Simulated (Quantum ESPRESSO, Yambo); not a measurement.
# CF (chair-type functionalised monolayer): bands and cutoff in G0W0 with Yambo, part 2 of 2

Wanted: a converged G0W0 gap of CF (chair-type functionalised monolayer), or an estimate of the limit.

Quantum ESPRESSO 7.5 and Yambo 5.3.0; PBE and many-body steps on it, plane waves. Known limits of the many-body steps: not at the basis limit.

So far. Step 2 (Empty states on the mesh, 9×9×1 mesh, 128 bands): On this mesh the gap is 3.199 eV. Step 4 (35 bands, 95.2 eV): The gap on the mesh goes from 3.20 eV to 6.96 eV, a correction of +3.76 eV.

### Step 5. 65 bands, 129.3 eV

Level of this step: G0W0 on PBE, plane waves, norm-conserving pseudopotentials (Yambo).

Contents of gw2.in:

```
HF_and_locXC
gw0
dyson
ppa
em1d
rim_cut
rim_w
RandQpts= 3000000
RandGvec= 100 RL
CUTGeo= "slab z"
RandGvecW= 9 RL
EXXRLvcs= 74 Ry
VXCRLvcs= 296 Ry
Chimod= "HARTREE"
% BndsRnXp
 1 | 65 |
%
NGsBlkXp= 9.5 Ry
% LongDrXp
 1 | 1 | 0 |
%
% GbndRnge
 1 | 65 |
%
DysSolver= "n"
ExtendOut
PPAPntXp= 27.21138 eV
% QPkrange
 1 | 1 | 10 | 13 |
%
```

Command:

```bash
> OMP_NUM_THREADS=1 mpirun -n 4 yambo -F gw2.in -J gw2 -C gw2 > gw2.log
```

The program printed:

```text
 Yambo, version 5.3.0

 [02] CORE Variables Setup
 =========================

  [... cell, symmetries and grids as in the set-up ...]

  [02.05] Energies & Occupations
  ==============================

  [X] === General ===
  [X] Electronic Temperature                        :  0.000000  0.000000 [eV K]
  [X] Bosonic    Temperature                        :  0.000000  0.000000 [eV K]
  [X] Finite Temperature mode                       : no
  [X] El. density                                   :  0.24931E+24 [cm-3]
  [X] Fermi Level                                   : -2.898976 [eV]

  [X] === Gaps and Widths ===
  [X] Conduction Band Min                           :  3.199348 [eV]
  [X] Valence Band Max                              :  0.000000 [eV]
  [X] Filled Bands                                  :  11
  [X] Empty Bands                                   :   12  128
  [X] Direct Gap                                    :  3.199348 [eV]
  [X] Direct Gap localized at k                     :  1
  [X] Indirect Gap                                  :  3.199348 [eV]
  [X] Indirect Gap between kpts                     :  1  1
  [X] Last valence band width                       :  2.952157 [eV]
  [X] 1st conduction band width                     :  5.716016 [eV]

 [03] Transferred momenta grid and indexing
 ==========================================

 IBZ Q-points                                      :  12
 BZ  Q-points                                      :   81

 K/Q-points units:
 rlu = crystal or reduced units; cc = cartesian coordinates; iku = interal k-units

 Q [ 1]         [rlu]:  0.000000  0.000000  0.000000
 Q [ 2]         [rlu]: -0.45175E-17  0.11111       0.0000
 Q [ 3]         [rlu]: -0.90350E-17  0.22222       0.0000
[...]
Integrated volume       :  0.416533 [a.u.]

  [09.03] RIM integrals
  =====================

  Comparison between head Wc = W - v averages: < Wc > [au] RIM-W/RIM

   < -Wc [Q = 1] > 0.125007E-1 0.688351E-5 * < -Wc [Q = 2] > 0.003039 0.002921
   < -Wc [Q = 3] > 0.619641E-3 0.609475E-3 * < -Wc [Q = 4] > 0.223720E-3 0.221574E-3
   < -Wc [Q = 5] > 0.105433E-3 0.104812E-3 * < -Wc [Q = 6] > 0.881265E-3 0.864571E-3
   < -Wc [Q = 7] > 0.309943E-3 0.306789E-3 * < -Wc [Q = 8] > 0.139833E-3 0.139004E-3
   < -Wc [Q = 9] > 0.734583E-4 0.732059E-4 * < -Wc [Q = 10] > 0.156402E-3 0.155549E-3
   < -Wc [Q = 11] > 0.852941E-4 0.850380E-4 * < -Wc [Q = 12] > 0.526494E-4 0.525721E-4

  Comparison between head Wc = W - v averages: < Wc > [au] RIM-W/RIM

   < -Wc [G = 1,G`=0] > 0.125007E-1 0.688351E-5 * < -Wc [G = 2,G`=0] >-0.001228 0.000000
   < -Wc [G = 3,G`=0] >-0.001228 0.000000 * < -Wc [G = 4,G`=0] > 0.544771E-4  0.00000
   < -Wc [G = 5,G`=0] > 0.544801E-4  0.00000 * < -Wc [G = 6,G`=0] > 0.124066E-4  0.00000
   < -Wc [G = 7,G`=0] > 0.124031E-4  0.00000 * < -Wc [G = 8,G`=0] >-0.437009E-5  0.00000
   < -Wc [G = 9,G`=0] >-0.436981E-5  0.00000

 [10] G0W0 (W PPA)
 =================

 [  GW  ] Bands range     :    1   65
 [GW/PPA] G damping       :  0.100000 [eV]

 QP @ state[ 1 ] K range:  1  1
 QP @ state[ 1 ] b range:  10  13

  Sc/G bands                                       :    1   65
  Sc/G damping                                     :  0.100000 ev
  Sc bands terminator                              : no
  Sx RL components                                 :   6461

  QP @ state[ 1 ] K range                          :  1  1
  QP @ state[ 1 ] b range                          :  10  13
  GF energies kind                                 : Perdew, Burke & Ernzerhof(X)+Perdew, Burke & Ernzerhof(C)
  GF WF`s kind                                     : Perdew, Burke & Ernzerhof(X)+Perdew, Burke & Ernzerhof(C)
  Xs energies kind                                 : Perdew, Burke & Ernzerhof(X)+Perdew, Burke & Ernzerhof(C)
  Xs WF`s kind                                     : Perdew, Burke & Ernzerhof(X)+Perdew, Burke & Ernzerhof(C)

 [14] Game Over & Game summary
```

This step gave:

* G0W0 gap on the points computed: 6.942 eV
* starting gap on the mesh: 3.199 eV
* k of the valence top: 0, 0, 0
* k of the conduction bottom: 0, 0, 0
* least direct G0W0 gap on the computed points: 6.942 eV
* Z at the valence top: 0.8389
* Z at the conduction bottom: 0.8594

Against G0W0 in Yambo (9×9×1 mesh, 35 bands, screening to 95.2 eV, Godby-Needs plasmon pole), the gap moves by −0.017 eV.

### Step 6. 128 bands, 163.3 eV

gw3.in, as its differences from gw2.in of step 5:

```diff
@@ -15,5 +15,5 @@
 % BndsRnXp
- 1 | 65 |
+ 1 | 128 |
 %
-NGsBlkXp= 9.5 Ry
+NGsBlkXp= 12 Ry
 % LongDrXp
@@ -22,3 +22,3 @@
 % GbndRnge
- 1 | 65 |
+ 1 | 128 |
 %
```

Command:

```bash
> OMP_NUM_THREADS=1 mpirun -n 4 yambo -F gw3.in -J gw3 -C gw3 > gw3.log
```

The program printed:

```text
 Yambo, version 5.3.0

 [02] CORE Variables Setup
 =========================

  [... cell, symmetries and grids as in the set-up ...]

  [02.05] Energies & Occupations
  ==============================

  [X] === General ===
  [X] Electronic Temperature                        :  0.000000  0.000000 [eV K]
  [X] Bosonic    Temperature                        :  0.000000  0.000000 [eV K]
  [X] Finite Temperature mode                       : no
  [X] El. density                                   :  0.24931E+24 [cm-3]
[...]
Sc bands terminator                              : no
  Sx RL components                                 :   6461

  QP @ state[ 1 ] K range                          :  1  1
  QP @ state[ 1 ] b range                          :  10  13
  GF energies kind                                 : Perdew, Burke & Ernzerhof(X)+Perdew, Burke & Ernzerhof(C)
  GF WF`s kind                                     : Perdew, Burke & Ernzerhof(X)+Perdew, Burke & Ernzerhof(C)
  Xs energies kind                                 : Perdew, Burke & Ernzerhof(X)+Perdew, Burke & Ernzerhof(C)
  Xs WF`s kind                                     : Perdew, Burke & Ernzerhof(X)+Perdew, Burke & Ernzerhof(C)

 [14] Game Over & Game summary
```

Numbers from this step:

```
G0W0 gap on the points computed              : 6.900 eV
starting gap on the mesh                     : 3.199 eV
k of the valence top                         : 0, 0, 0
k of the conduction bottom                   : 0, 0, 0
least direct G0W0 gap on the computed points : 6.900 eV
```

Against G0W0 in Yambo (9×9×1 mesh, 65 bands, screening to 129.3 eV, Godby-Needs plasmon pole), the gap moves by −0.041 eV.

### Step 7. Side by side

```tsv
run	mesh	bands	screening cutoff (eV)	DFT gap (eV)	gap on the mesh (eV)	direct (eV)
35 bands, 95.2 eV	9×9×1	35	95.2	3.199	6.958	6.958
65 bands, 129.3 eV	9×9×1	65	129.3	3.199	6.942	6.942
128 bands, 163.3 eV	9×9×1	128	163.3	3.199	6.900	6.900
```

### Step 8. Results

```yaml
35_bands_95p2_ev: 6.958 eV
65_bands_129p3_ev: 6.942 eV
128_bands_163p3_ev: 6.900 eV
known_limits: not at the basis limit
```

What this shows: From the first rung to the last the gap moves by −0.06 eV. The steps are not yet shrinking, so no limit is drawn. In the G0W0 runs levels were corrected at 1 k point alone, so a gap called «on the mesh» is the least over those, and an edge elsewhere would be missed.

[Paths, hosts, dates, memory and timing lines, banners, echoed tables and standing remarks are left out of the program output.]

[Logs are printed without paths, hosts, clocks, repeated set-up lines and the standing remarks that a program may print on its own settings, such as how far it seeks lower states.]

[Runs of the session that timed out or met a known fault of the program may be left out.]

[Hosts, paths, dates, database ids (printed as entryN), source tags and the programs' standing remarks are cut or masked in the printed files.]
